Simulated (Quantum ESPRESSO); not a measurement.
# Ballistic transmission: Pb chain with one O atom in line, part 2 of 3

Aim: the zero-bias transmission with pwcond for this junction: Pb chain with one O atom in line.

Quantum ESPRESSO 7.5; plane-wave DFT, PBE, GBRV ultrasoft pseudopotentials.

So far. Step 2 (SCF with pw.x): The run needed 15 iterations to bring the estimated error under 1e-07 Ry; the largest force on any atom, held or free, is 2.75 eV/Å.

## (3) Transmission with pwcond.x

Level of this step: transmission by pwcond, lead and junction from one cell; plane-wave DFT, PBE, GBRV ultrasoft pseudopotentials (Quantum ESPRESSO).

prefixt takes both regions from one run: the lead from 0 to bdl, the scattering region from bdl to bds (units of alat). ikind = 1 puts the same lead on both sides. The program's T_tot counts both spins in a run without spin; the tables below give T per spin.

cond.in

```
&inputcond
  outdir = './out'
  prefixt = 'scf'
  tran_file = 'cond.dat'
  bdl = 0.7733333333
  bds = 4.0026933333
  ikind = 1
  ewind = 4.0
  epsproj = 1e-05
  nz1 = 7
  energy0 = 2.0
  denergy = -0.1
/
1
  0.00000000 0.00000000 1.00000000
41
```

The run is started by

```
$ OMP_NUM_THREADS=1 mpirun -n 2 pwcond.x -in cond.in > cond.out
```

Log:

```text
[banner, memory and clock lines left out]
Program PWCOND v.7.5 starts

          URL

     ./out/scf.save/

     IMPORTANT: XC functional enforced from input :
     Exchange-correlation= PBE
                           (   1   4   3   4   0   0   0)
     Any further DFT definition will be discarded
     Please, verify this is what you really want

     Check: negative core charge=   -0.000002

     negative rho (up, down):  1.634E-01 0.000E+00
     Reading collected, re-writing distributed wavefunctions

===== INPUT FILE containing all the regions =====

     GEOMETRY:

     lattice parameter (alat)  =      14.1729  a.u.
     the volume                =   11395.4823 (a.u.)^3
     the cross section         =     200.8724 (a.u.)^2
     l of the unit cell        =       4.0027 (alat)
     number of atoms/cell      =           11
     number of atomic types    =            2

     crystal axes: (cart. coord. in units of alat)
               a(1) = (  1.0000  0.0000  0.0000 )
               a(2) = (  0.0000  1.0000  0.0000 )
               a(3) = (  0.0000  0.0000  4.0027 )

   Cartesian axes

     site n.     atom                  positions (alat units)
          1        Pb     tau(  1)=(  0.5000  0.5000  4.0027  )
          2        Pb     tau(  2)=(  0.5000  0.5000  0.3867  )
          3        Pb     tau(  3)=(  0.5000  0.5000  0.7733  )
          4        Pb     tau(  4)=(  0.5000  0.5000  1.1600  )
          5        Pb     tau(  5)=(  0.5000  0.5000  1.5467  )
          6        O      tau(  6)=(  0.5000  0.5000  1.8080  )
          7        Pb     tau(  7)=(  0.5000  0.5000  2.0694  )
          8        Pb     tau(  8)=(  0.5000  0.5000  2.4560  )
          9        Pb     tau(  9)=(  0.5000  0.5000  2.8427  )
         10        Pb     tau( 10)=(  0.5000  0.5000  3.2294  )
         11        Pb     tau( 11)=(  0.5000  0.5000  3.6160  )

     nr1s                      =           54
     nr2s                      =           54
     nr3s                      =          216
     nr1sx                     =           54
     nr2sx                     =           54
     nr3sx                     =          216
     nr1                       =           60
     nr2                       =           60
     nr3                       =          240
     nr1x                      =           60
     nr2x                      =           60
     nr3x                      =          240

 _______________________________
  Radii of nonlocal spheres:

     type       ibeta     ang. mom.          radius (alat units)
       Pb         1         0                    0.1640
       Pb         2         0                    0.1640
       Pb         3         1                    0.1640
       Pb         4         1                    0.1640
       Pb         5         2                    0.1640
       Pb         6         2                    0.1640
       O          1         0                    0.0884
       O          2         0                    0.0884
       O          3         1                    0.0884
       O          4         1                    0.0884
       O          5         2                    0.0884
----- General information -----

--- T calc. with identical leads (ikind=1) ---

     nrx                       =           54
     nry                       =           54
     nz1                       =            7

     energy0               =         2.0E+00
     denergy               =        -1.0E-01
     nenergy               =         41
     ecut2d                =         3.4E+01
     ewind                 =         4.0E+00
     epsproj               =         1.0E-05

     number of k_|| points=    1
                       cryst. coord.
        k(    1) = (   0.0000000   0.0000000), wk =   1.0000000
----- Information about left/right lead -----

     nocros                   =           18
     noins                    =           18
     norb                     =           54
     norbf                    =          175
     nrz                      =           42

      iorb      type   ibeta   ang. mom.   m       position (alat)
        1        1       1        0        1   taunew(   1)=(  0.5000  0.5000  0.0000)
        2        1       2        0        1   taunew(   2)=(  0.5000  0.5000  0.0000)
        3        1       3        1        1   taunew(   3)=(  0.5000  0.5000  0.0000)
        4        1       3        1        2   taunew(   4)=(  0.5000  0.5000  0.0000)
        5        1       3        1        3   taunew(   5)=(  0.5000  0.5000  0.0000)
        6        1       4        1        1   taunew(   6)=(  0.5000  0.5000  0.0000)
        7        1       4        1        2   taunew(   7)=(  0.5000  0.5000  0.0000)
        8        1       4        1        3   taunew(   8)=(  0.5000  0.5000  0.0000)
        9        1       5        2        1   taunew(   9)=(  0.5000  0.5000  0.0000)
       10        1       5        2        2   taunew(  10)=(  0.5000  0.5000  0.0000)
       11        1       5        2        3   taunew(  11)=(  0.5000  0.5000  0.0000)
       12        1       5        2        4   taunew(  12)=(  0.5000  0.5000  0.0000)
       13        1       5        2        5   taunew(  13)=(  0.5000  0.5000  0.0000)
       14        1       6        2        1   taunew(  14)=(  0.5000  0.5000  0.0000)
       15        1       6        2        2   taunew(  15)=(  0.5000  0.5000  0.0000)
       16        1       6        2        3   taunew(  16)=(  0.5000  0.5000  0.0000)
       17        1       6        2        4   taunew(  17)=(  0.5000  0.5000  0.0000)
       18        1       6        2        5   taunew(  18)=(  0.5000  0.5000  0.0000)
       19        1       1        0        1   taunew(  19)=(  0.5000  0.5000  0.3867)
       20        1       2        0        1   taunew(  20)=(  0.5000  0.5000  0.3867)
       21        1       3        1        1   taunew(  21)=(  0.5000  0.5000  0.3867)
       22        1       3        1        2   taunew(  22)=(  0.5000  0.5000  0.3867)
       23        1       3        1        3   taunew(  23)=(  0.5000  0.5000  0.3867)
       24        1       4        1        1   taunew(  24)=(  0.5000  0.5000  0.3867)
       25        1       4        1        2   taunew(  25)=(  0.5000  0.5000  0.3867)
       26        1       4        1        3   taunew(  26)=(  0.5000  0.5000  0.3867)
       27        1       5        2        1   taunew(  27)=(  0.5000  0.5000  0.3867)
       28        1       5        2        2   taunew(  28)=(  0.5000  0.5000  0.3867)
       29        1       5        2        3   taunew(  29)=(  0.5000  0.5000  0.3867)
       30        1       5        2        4   taunew(  30)=(  0.5000  0.5000  0.3867)
[...]
161        1       3        1        2   taunew( 161)=(  0.5000  0.5000  3.2294)
      162        1       3        1        3   taunew( 162)=(  0.5000  0.5000  3.2294)
      163        1       4        1        1   taunew( 163)=(  0.5000  0.5000  3.2294)
      164        1       4        1        2   taunew( 164)=(  0.5000  0.5000  3.2294)
      165        1       4        1        3   taunew( 165)=(  0.5000  0.5000  3.2294)
      166        1       5        2        1   taunew( 166)=(  0.5000  0.5000  3.2294)
      167        1       5        2        2   taunew( 167)=(  0.5000  0.5000  3.2294)
      168        1       5        2        3   taunew( 168)=(  0.5000  0.5000  3.2294)
      169        1       5        2        4   taunew( 169)=(  0.5000  0.5000  3.2294)
      170        1       5        2        5   taunew( 170)=(  0.5000  0.5000  3.2294)
      171        1       6        2        1   taunew( 171)=(  0.5000  0.5000  3.2294)
      172        1       6        2        2   taunew( 172)=(  0.5000  0.5000  3.2294)
      173        1       6        2        3   taunew( 173)=(  0.5000  0.5000  3.2294)
      174        1       6        2        4   taunew( 174)=(  0.5000  0.5000  3.2294)
      175        1       6        2        5   taunew( 175)=(  0.5000  0.5000  3.2294)
 ngper, shell number =          545          70
 ngper, n2d =          545         193
---  E-Ef =    2.0000000  k =    0.0000000   0.0000000
---  ie =          1  ik =          1
 Nchannels of the left tip =            3
 Right moving states:
   k1(2pi/a)   k2(2pi/a)   E-Ef (eV)
  -0.2321808   0.0000029   2.0000000
  -0.2321808   0.0000029   2.0000000
   0.4143203   0.0000265   2.0000000
 Left moving states:
   k1(2pi/a)   k2(2pi/a)   E-Ef (eV)
   0.2321808   0.0000029   2.0000000
   0.2321808   0.0000029   2.0000000
  -0.4143203   0.0000265   2.0000000

 to transmit
 Band j to band i transmissions and reflections:
    j         i     |T_ij|^2    |R_ij|^2

    1 -->     1     0.09809     0.57425
    1 -->     2     0.00000     0.32766
    1 -->     3     0.00000     0.00000
   Total T_j, R_j =    0.09809  0.90191

    2 -->     1     0.00000     0.32766
    2 -->     2     0.09809     0.57425
    2 -->     3     0.00000     0.00000
   Total T_j, R_j =    0.09809  0.90191

    3 -->     1     0.00000     0.00000
    3 -->     2     0.00000     0.00000
    3 -->     3     0.70732     0.29268
   Total T_j, R_j =    0.70732  0.29268

E-Ef(ev), T(x2 spins) =    2.0000000   1.8070002
---  E-Ef =    1.9000000  k =    0.0000000   0.0000000
---  ie =          2  ik =          1
 Nchannels of the left tip =            3
 Right moving states:
   k1(2pi/a)   k2(2pi/a)   E-Ef (eV)
  -0.2502420   0.0000029   1.9000000
  -0.2502420   0.0000029   1.9000000
   0.4076735   0.0000265   1.9000000
 Left moving states:
   k1(2pi/a)   k2(2pi/a)   E-Ef (eV)
   0.2502420   0.0000029   1.9000000
   0.2502420   0.0000029   1.9000000
  -0.4076735   0.0000265   1.9000000

 to transmit
 Band j to band i transmissions and reflections:
    j         i     |T_ij|^2    |R_ij|^2

    1 -->     1     0.11271     0.52162
    1 -->     2     0.00000     0.36567
    1 -->     3     0.00000     0.00000
   Total T_j, R_j =    0.11271  0.88729

    2 -->     1     0.00000     0.36567
    2 -->     2     0.11271     0.52162
    2 -->     3     0.00000     0.00000
   Total T_j, R_j =    0.11271  0.88729

    3 -->     1     0.00000     0.00000
    3 -->     2     0.00000     0.00000
    3 -->     3     0.65514     0.34486
   Total T_j, R_j =    0.65514  0.34486

E-Ef(ev), T(x2 spins) =    1.9000000   1.7611211
---  E-Ef =    1.8000000  k =    0.0000000   0.0000000
---  ie =          3  ik =          1
 Nchannels of the left tip =            3
 Right moving states:
   k1(2pi/a)   k2(2pi/a)   E-Ef (eV)
  -0.2680992   0.0000029   1.8000000
  -0.2680992   0.0000029   1.8000000
   0.4010044   0.0000266   1.8000000
 Left moving states:
   k1(2pi/a)   k2(2pi/a)   E-Ef (eV)
   0.2680991   0.0000029   1.8000000
   0.2680991   0.0000029   1.8000000
  -0.4010045   0.0000266   1.8000000

 to transmit
 Band j to band i transmissions and reflections:
    j         i     |T_ij|^2    |R_ij|^2

    1 -->     1     0.12766     0.47309
    1 -->     2     0.00000     0.39925
    1 -->     3     0.00000     0.00000
   Total T_j, R_j =    0.12766  0.87234

    2 -->     1     0.00000     0.39925
    2 -->     2     0.12766     0.47309
    2 -->     3     0.00000     0.00000
   Total T_j, R_j =    0.12766  0.87234

    3 -->     1     0.00000     0.00000
    3 -->     2     0.00000     0.00000
    3 -->     3     0.61804     0.38196
   Total T_j, R_j =    0.61804  0.38196

E-Ef(ev), T(x2 spins) =    1.8000000   1.7467219
[... further energies and points left out ...]
---  E-Ef =   -1.8000000  k =    0.0000000   0.0000000
---  ie =         39  ik =          1
 Nchannels of the left tip =            1
 Right moving states:
   k1(2pi/a)   k2(2pi/a)   E-Ef (eV)
   0.1199419   0.0000285  -1.8000000
 Left moving states:
   k1(2pi/a)   k2(2pi/a)   E-Ef (eV)
  -0.1199419   0.0000285  -1.8000000

 to transmit
 Band j to band i transmissions and reflections:
    j         i     |T_ij|^2    |R_ij|^2

    1 -->     1     0.18372     0.81628
   Total T_j, R_j =    0.18372  0.81628

E-Ef(ev), T(x2 spins) =   -1.8000000   0.3674390
---  E-Ef =   -1.9000000  k =    0.0000000   0.0000000
---  ie =         40  ik =          1
 Nchannels of the left tip =            1
 Right moving states:
   k1(2pi/a)   k2(2pi/a)   E-Ef (eV)
   0.1085429   0.0000285  -1.9000000
 Left moving states:
   k1(2pi/a)   k2(2pi/a)   E-Ef (eV)
  -0.1085429   0.0000285  -1.9000000

 to transmit
 Band j to band i transmissions and reflections:
    j         i     |T_ij|^2    |R_ij|^2

    1 -->     1     0.16233     0.83767
   Total T_j, R_j =    0.16233  0.83767

E-Ef(ev), T(x2 spins) =   -1.9000000   0.3246696
---  E-Ef =   -2.0000000  k =    0.0000000   0.0000000
---  ie =         41  ik =          1
 Nchannels of the left tip =            1
 Right moving states:
   k1(2pi/a)   k2(2pi/a)   E-Ef (eV)
   0.0962726   0.0000286  -2.0000000
 Left moving states:
   k1(2pi/a)   k2(2pi/a)   E-Ef (eV)
  -0.0962727   0.0000286  -2.0000000

 to transmit
 Band j to band i transmissions and reflections:
    j         i     |T_ij|^2    |R_ij|^2

    1 -->     1     0.13863     0.86137
   Total T_j, R_j =    0.13863  0.86137

E-Ef(ev), T(x2 spins) =   -2.0000000   0.2772504
   T_tot     2.00000      0.18070E+01
   T_tot     1.90000      0.17611E+01
   T_tot     1.80000      0.17467E+01
   T_tot     1.70000      0.17511E+01
   T_tot     1.60000      0.17670E+01
   T_tot     1.50000      0.17898E+01
   T_tot     1.40000      0.18161E+01
   T_tot     1.30000      0.18444E+01
   T_tot     1.20000      0.18752E+01
   T_tot     1.10000      0.19104E+01
   T_tot     1.00000      0.19533E+01
   T_tot     0.90000      0.20076E+01
   T_tot     0.80000      0.20752E+01
   T_tot     0.70000      0.21531E+01
   T_tot     0.60000      0.21957E+01
   T_tot     0.50000      0.24445E+01
   T_tot     0.40000      0.25080E+01
   T_tot     0.30000      0.25799E+01
   T_tot     0.20000      0.26296E+01
   T_tot     0.10000      0.26558E+01
   T_tot    -0.00000      0.26645E+01
   T_tot    -0.10000      0.26576E+01
   T_tot    -0.20000      0.26219E+01
   T_tot    -0.30000      0.25249E+01
   T_tot    -0.40000      0.23277E+01
   T_tot    -0.50000      0.20120E+01
   T_tot    -0.60000      0.15645E+01
   T_tot    -0.70000      0.90593E+00
   T_tot    -0.80000      0.67251E+00
   T_tot    -0.90000      0.64832E+00
   T_tot    -1.00000      0.62293E+00
   T_tot    -1.10000      0.59634E+00
   T_tot    -1.20000      0.56852E+00
   T_tot    -1.30000      0.53942E+00
   T_tot    -1.40000      0.50892E+00
   T_tot    -1.50000      0.47683E+00
   T_tot    -1.60000      0.44285E+00
   T_tot    -1.70000      0.40658E+00
   T_tot    -1.80000      0.36744E+00
   T_tot    -1.90000      0.32467E+00
   T_tot    -2.00000      0.27725E+00

Note: The following floating-point exceptions are signalling: IEEE_UNDERFLOW_FLAG
Note: The following floating-point exceptions are signalling: IEEE_UNDERFLOW_FLAG
```

Wall time 7.6 min (2 MPI ranks of Arm Neoverse V2, shared host); peak memory 0.7 GiB.

Numbers from this step:

* lead channels at the Fermi level, one spin: 3
* transmission at the Fermi level, one spin: 1.332
* conductance: 1.332 G₀

Per spin. Open channels against energy, zero at the Fermi level:

| energy (eV) | open channels |
| --- | --- |
| -2.00 | 1 |
| -1.90 | 1 |
| -1.80 | 1 |
| -1.70 | 1 |
| -1.60 | 1 |
| -1.50 | 1 |
| -1.40 | 1 |
| -1.20 | 1 |
| -1.10 | 1 |
| -1.00 | 1 |
| -0.90 | 1 |
| -0.80 | 1 |
| -0.70 | 3 |
| -0.60 | 3 |
| -0.50 | 3 |
| -0.40 | 3 |
| -0.30 | 3 |
| -0.20 | 3 |
| -0.10 | 3 |
| 0.00 | 3 |
| 0.10 | 3 |
| 0.20 | 3 |
| 0.30 | 3 |
| 0.40 | 3 |
| 0.50 | 3 |
| 0.60 | 3 |
| 0.70 | 3 |
| 0.80 | 3 |
| 0.90 | 3 |
| 1.00 | 3 |
| 1.10 | 3 |
| 1.20 | 3 |
| 1.40 | 3 |
| 1.50 | 3 |
| 1.60 | 3 |
| 1.70 | 3 |
| 1.80 | 3 |
| 1.90 | 3 |
| 2.00 | 3 |

Per spin. The transmission by energy, zero at the Fermi level:

energy (eV), transmission and a bar from the least value:
```
    -2.00       0.14 
    -1.80       0.18 #
    -1.60       0.22 ##
    -1.40       0.25 ###
    -1.20       0.28 ####
    -1.00       0.31 ####
    -0.90       0.32 #####
    -0.70       0.45 ########
    -0.50       1.01 ######################
    -0.30       1.26 ############################
    -0.10       1.33 ##############################
     0.00       1.33 ##############################
     0.10       1.33 ##############################
     0.30       1.29 #############################
     0.50       1.22 ###########################
     0.70       1.08 ########################
     0.90       1.00 ######################
     1.00       0.98 #####################
     1.20       0.94 ####################
     1.40       0.91 ###################
     1.60       0.88 ###################
     1.80       0.87 ##################
     2.00       0.90 ###################
```

The program's own clock; routines nest. Time by routine:

| routine | wall time (s) | calls |
| --- | --- | --- |
| PWCOND | 454.4 | 1 |
| scatter_forw | 396.3 | 82 |
| compbs | 34.11 | 41 |
| compbs_2 | 27.86 | 41 |
| local | 17.39 | 1 |
| init | 1.57 | 1 |
| poten | 0.09 | 1 |

At no point does T exceed the number of channels.

(Part 2 of 3 ends here.)

[Logs are printed without paths, hosts, clocks, repeated set-up lines and the standing remarks that a program may print on its own settings, such as how far it seeks lower states.]

[Hosts, paths, dates, database ids (printed as entryN), source tags and the programs' standing remarks are cut or masked in the printed files.]

[Maps of the electrostatic potential energy from the unnamed code leave out the sawtooth potential of an applied field or a dipole correction, so their vacuum need not be flat; planar profiles and work functions include it.]
